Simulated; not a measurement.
# A CaO/NaF heterostructure: alignment and tunnelling, part 5 of 5

Wanted: offsets, T(E) and decay with thickness for CaO/NaF. The lead is CaO rock salt(001) and the layer set into it NaF rock salt(001), on a common net of side 3.323 Å (-2.7 % and +0.0 % against typed lattice constants near PBE's). Layer spacings come from each crystal relaxed along the normal on that net, and the joins take the mean spacing. The first steps treat the bulk crystals alone.

PBE DFT, plane waves, PAW files (the session's first sound run).

So far. Step 14 (T(E) with relaxed joins, stack CaO 8 / NaF 7, barrier …): At the listed wavevectors the lead's channels close after -0.06 eV and open again at +3.63 eV (grid energies). At +3.83 eV, 0.2 eV over the upper of these grid energies, the mean transmission is 2.7e-15, and at -0.26 eV it is 2.9e-8. In the worse lead the potential repeats within 2.6 meV, which the program lets pass. Step 15 (Band offsets on the relaxed joins): The valence offset is -3.25 eV.

## 16. A check of the settings

This step: PBE DFT, plane waves, PAW files; ballistic transmission by layer matching, the first crystal as both leads; changed: hamiltonian.hubbard = {"sites": [{"species": "O", "l": "p", "u_eff": -5.0}]}.

System of this step: CaO (8) / NaF (2). The cell holds 20 atoms: 8 O, 8 Ca, 2 F and 2 Na. Cell: a = 3.323 Å, b = 3.323 Å, c = 24.348 Å, α = 90.0°, β = 90.0°, γ = 90.0°. Regions: 0: CaO, 16 atoms (8 O and 8 Ca); 1: NaF, 4 atoms (2 F and 2 Na). The structure's axis is c.

The setting was drawn as a possible misstep, on purpose. Where the input is shown as a difference, that is against the step before, not the twin.

Contents of input.yaml:

```yaml
crystal:
  lattice:
    - [3.323, 0.0, 0.0]
    - [0.0, 3.323, 0.0]
    - [0.0, 0.0, 24.3476108534]
  atoms:
    - { symbol: O, position: [0.0, 0.0, 0.0] }
    - { symbol: Ca, position: [0.5, 0.5, 0.0] }
    - { symbol: O, position: [0.5, 0.5, 0.1008682799] }
    - { symbol: Ca, position: [0.0, 0.0, 0.1008682799] }
    - { symbol: O, position: [0.0, 0.0, 0.2017365599] }
    - { symbol: Ca, position: [0.5, 0.5, 0.2017365599] }
    - { symbol: O, position: [0.5, 0.5, 0.3026048398] }
    - { symbol: Ca, position: [0.0, 0.0, 0.3026048398] }
    - { symbol: O, position: [0.0, 0.0, 0.4034731198] }
    - { symbol: Ca, position: [0.5, 0.5, 0.4034731198] }
    - { symbol: O, position: [0.5, 0.5, 0.5043413997] }
    - { symbol: Ca, position: [0.0, 0.0, 0.5043413997] }
    - { symbol: O, position: [0.0, 0.0, 0.6052096797] }
    - { symbol: Ca, position: [0.5, 0.5, 0.6052096797] }
    - { symbol: O, position: [0.5, 0.5, 0.7060779596] }
    - { symbol: Ca, position: [0.0, 0.0, 0.7060779596] }
    - { symbol: F, position: [0.0, 0.0, 0.8047755397] }
    - { symbol: Na, position: [0.5, 0.5, 0.8047755397] }
    - { symbol: F, position: [0.5, 0.5, 0.9013024199] }
    - { symbol: Na, position: [0.0, 0.0, 0.9013024199] }
kpoints:
  mp_grid: { grid: [8, 8, 1] }
scf:
  occupations: { method: fixed }
  max_iter: 120
hamiltonian:
  xc: pbe
  hubbard: { sites: [{ species: O, l: p, u_eff: -5.0 }] }
output:
  eigenvalues: true
  transmission:
    leads: [[6, 8]]
    kpoints: [[0.0, 0.0], [0.5, 0.5]]
    e_range: [-1.5, 5.6]
    de: 0.09
  write_potential: true
  write_density: true
  volumetric_format: npy
```

Started as:

```console
$ dft run input.yaml --threads 4 --pin off --max-ram 10240MiB --backend cpu --events-out ev --progress --plain --runs-dir out
```

Numbers of over 12 decimals in the logs are rounded to 6 here.

Log:

```text
O: projections on atomic orbitals take those of the free atom [He] 2s2 2p4, of charge +0.00 (hamiltonian.pseudopotentials.projection_atoms); the dataset's partial waves leave at most 1.9e-8 of an orbital's norm unspanned inside its sphere
Ca: projections on atomic orbitals take those of the free atom [Ne] 3s2 3p6 4s2, of charge +0.00 (hamiltonian.pseudopotentials.projection_atoms); the dataset's partial waves leave at most 2.9e-7 of an orbital's norm unspanned inside its sphere
F: projections on atomic orbitals take those of the free atom [He] 2s2 2p5, of charge +0.00 (hamiltonian.pseudopotentials.projection_atoms); the dataset's partial waves leave at most 1.6e-8 of an orbital's norm unspanned inside its sphere
Na: projections on atomic orbitals take those of the free atom [He] 2s2 2p6 3s1, of charge +0.00 (hamiltonian.pseudopotentials.projection_atoms); the dataset's partial waves leave at most 1.8e-8 of an orbital's norm unspanned inside its sphere
Engine: dft, x86_64-unknown-linux-gnu
Pseudopotentials: kind: paw
Pseudopotential: O, paw, valence charge 6, recommended cutoff 420 eV (normal), O.paw
Pseudopotential: Ca, paw, valence charge 10, recommended cutoff 420 eV (normal), Ca.paw
Pseudopotential: F, paw, valence charge 7, recommended cutoff 420 eV (normal), F.paw
Pseudopotential: Na, paw, valence charge 9, recommended cutoff 420 eV (normal), Na.paw
Functional definition: PBE
  parameter kappa = 0.804
  parameter beta = 0.066725
  exchange = pbe_x(kappa = kappa, mu = beta*pi^2/3)
  correlation = pbe_c(beta = beta)
Crystal: 20 atoms, lattice volume = 268.854 Å³
Basis set: ecut = 420 eV, 5313 PW (Γ)
Bands: 100, of which v1, the nominal top of the filled ones, is band 80 counted from 1 (79 counted from 0)
Symmetry: 16 space group operations
Space group: P4/nmm (ITA 129), of the structure as read, at distance tolerance 6.5e-5 Å
k-points: 15 of 64
Non-local potential: O, projectors of the file, l = 0: 2, l = 1: 2, l = 2: 1
Non-local potential: Ca, projectors of the file, l = 0: 3, l = 1: 2, l = 2: 2
Non-local potential: F, projectors of the file, l = 0: 2, l = 1: 2, l = 2: 1
Non-local potential: Na, projectors of the file, l = 0: 3, l = 1: 2, l = 2: 1
PAW form: soft (Blöchl's): semilocal exchange-correlation on the pseudo side does not see the compensation charge
PAW one-centre angular grid: O, 110 points (default); XC on 64 Gauss nodes
PAW one-centre angular grid: Ca, 110 points (default); XC on 64 Gauss nodes
PAW one-centre angular grid: F, 110 points (default); XC on 64 Gauss nodes
PAW one-centre angular grid: Na, 110 points (default); XC on 64 Gauss nodes
[...]
SCF iter   7: F=—  HF=-23706.723267 eV  |F-HF|=—  |Δ(HF+E_count)|=   9.10e-3  Δρ=1.72e-3  dr2=7.93e-2  ethr=1.76e-4  ⟨swp⟩=3.3  Hψ=1648  notcnv=0  defer=268
SCF iter   8: F=—  HF=-23706.715568 eV  |F-HF|=—  |Δ(HF+E_count)|=   7.70e-3  Δρ=9.97e-4  dr2=2.53e-2  ethr=4.95e-5  ⟨swp⟩=3.0  Hψ=1857  notcnv=0  defer=264
SCF iter   9: F=—  HF=-23706.713141 eV  |F-HF|=—  |Δ(HF+E_count)|=   2.43e-3  Δρ=1.08e-3  dr2=1.51e-2  ethr=1.58e-5  ⟨swp⟩=3.2  Hψ=1656  notcnv=0  defer=270
[...]
SCF iter  14: F=—  HF=-23706.710416 eV  |F-HF|=—  |Δ(HF+E_count)|=   4.21e-6  Δρ=8.87e-5  dr2=2.15e-5  ethr=1.99e-8  ⟨swp⟩=2.0  Hψ=1861  notcnv=0  defer=257
SCF iter  15: F=—  HF=-23706.710412 eV  |F-HF|=—  |Δ(HF+E_count)|=   4.37e-6  Δρ=1.62e-5  dr2=1.75e-6  ethr=1.34e-8  ⟨swp⟩=2.0  Hψ=1832  notcnv=0  defer=257
SCF iter  16: F=—  HF=-23706.710412 eV  |F-HF|=—  |Δ(HF+E_count)|=   1.60e-7  Δρ=1.39e-5  dr2=6.43e-7  ethr=1.10e-9  ⟨swp⟩=2.0  Hψ=2302  notcnv=0  defer=257
SCF iter  17: F=—  HF=-23706.710411 eV  |F-HF|=—  |Δ(HF+E_count)|=   9.63e-8  Δρ=7.17e-6  dr2=2.20e-7  ethr=4.02e-10  ⟨swp⟩=2.0  Hψ=1863  notcnv=0  defer=257
SCF iter  18: F=-23706.710411 eV  HF=-23706.710411 eV  |F-HF|=1.25e-8  |Δ(HF+E_count)|=   1.15e-8  Δρ=2.58e-6  dr2=3.12e-8  ethr=6.25e-11  ⟨swp⟩=17.5  Hψ=8034  notcnv=0
SCF 1 converged in 18 iterations: F = -23706.710411 eV  dr2 = 3.12e-8
[...]
SCF converged after 18 iterations
Free energy (F): -23706.710411 eV
Harris-Foulkes:  -23706.710411 eV  (|F-HF|=1.25e-8)
Internal energy: -23706.710411 eV  (E = F + TS)
E sigma→0 (E₀):  -23706.710411 eV
Fermi energy:    8.478217 eV
--- Per-component energies (eV) ---
  E_band       = -1178.161781
  E_kinetic    = 4303.360118
  E_local      = -10497.554111  (includes V_loc(G=0)·N_el)
  E_nonlocal   = 1268.544888
  E_hartree    = 3563.043231
  E_xc         = -1946.583570
  E_vxc        = -2455.311358  (∫ρ·V_xc dr)
  E_hubbard    = -11.245807  (on-site DFT+U / exact-exchange correction)
  E_vhub       = 84.944196  (the Hubbard potential's part of the band-sum identity)
  E_paw        = -9054.591208  (= ΣΔE_a)
  E_vpaw       = -1008.259033  (= ΣTr[D̂ρ^β])
  E_aug_tail   = 0.023029  (compensation charges beyond the density's cutoff)
  E_ewald      = -11331.706981
  E_smearing   = -0.000000  (= −TS)
  E_closure    = -0.000000  (closes the sum)
  Σ components = -23706.710411   (vs F -23706.710411, Δ=0.00e0)
--- Band table (eV; the first three rows and the last of 15) ---
  k-point 0: bands = [... 76 lower, 8.4603, 8.4603, 8.4782, 8.4782, 10.9746, 11.0346, 11.1346, 11.3842, ... 16 higher]
  k-point 1: bands = [... 76 lower, 8.1787, 8.1989, 8.2619, 8.2748, 11.3831, 11.4510, 11.5975, 11.8234, ... 16 higher]
  k-point 2: bands = [... 76 lower, 7.7771, 7.8386, 7.8437, 7.9298, 12.1828, 12.5740, 12.6872, 12.8604, ... 16 higher]
  k-point 14: bands = [... 76 lower, 7.9539, 7.9539, 8.0614, 8.0614, 10.9464, 10.9464, 11.3855, 11.3855, ... 16 higher]
Occupation matrices written to <dir>
Error: transmission: the Hubbard projectors reach 11.8 Å along the current, further than the layers of crystal 0 that repeat its middle period. If it is a lead, lay that much of it and a period more on either side. If it is a film or a barrier, name the leads in `output.transmission.leads`
```

Run time: 13 s. Hardware: 4 threads of Intel Xeon 6975P-C (Granite Rapids), shared host; peak memory 1.1 GiB.

The run ended with an error after its SCF cycle had converged; no result of it is taken.

The program's message: “Error: transmission: the Hubbard projectors reach 11.8 Å along the current, further than the layers of crystal 0 that repeat its middle period. If it is a lead, lay that much of it and a period more o …”

The fault put into the input: an enormous or negative U (hamiltonian.hubbard).

## 17. What came out

| Quantity | Value |
| --- | --- |
| valence-band offset (barrier less lead) | -3.38 eV |
| conduction-band offset (barrier less lead) | -0.869 eV |
| valence-band offset, relaxed joins | -3.25 eV |
| conduction-band offset, relaxed joins | -0.734 eV |

In words: On joins as laid the valence offset is -3.38 eV and the conduction offset -0.87 eV. The gaps are staggered (type II): the layer blocks holes and collects electrons. Relaxing the joins moves the cell's gap from 2.88 to 3.03 eV. The offsets join the lowest edges, whatever their valley, so carriers of one wavevector can meet a higher barrier. On relaxed joins the offsets are -3.25 and -0.73 eV, of the same type. A semilocal functional narrows gaps, and that error enters the offsets. The transmission is the mean over the listed wavevectors alone, without spin-orbit coupling.

[Logs are printed without paths, hosts, clocks, repeated set-up lines and the standing remarks that a program may print on its own settings, such as how far it seeks lower states.]

[Hosts, paths, dates, database ids (printed as entryN), source tags and the programs' standing remarks are cut or masked in the printed files.]
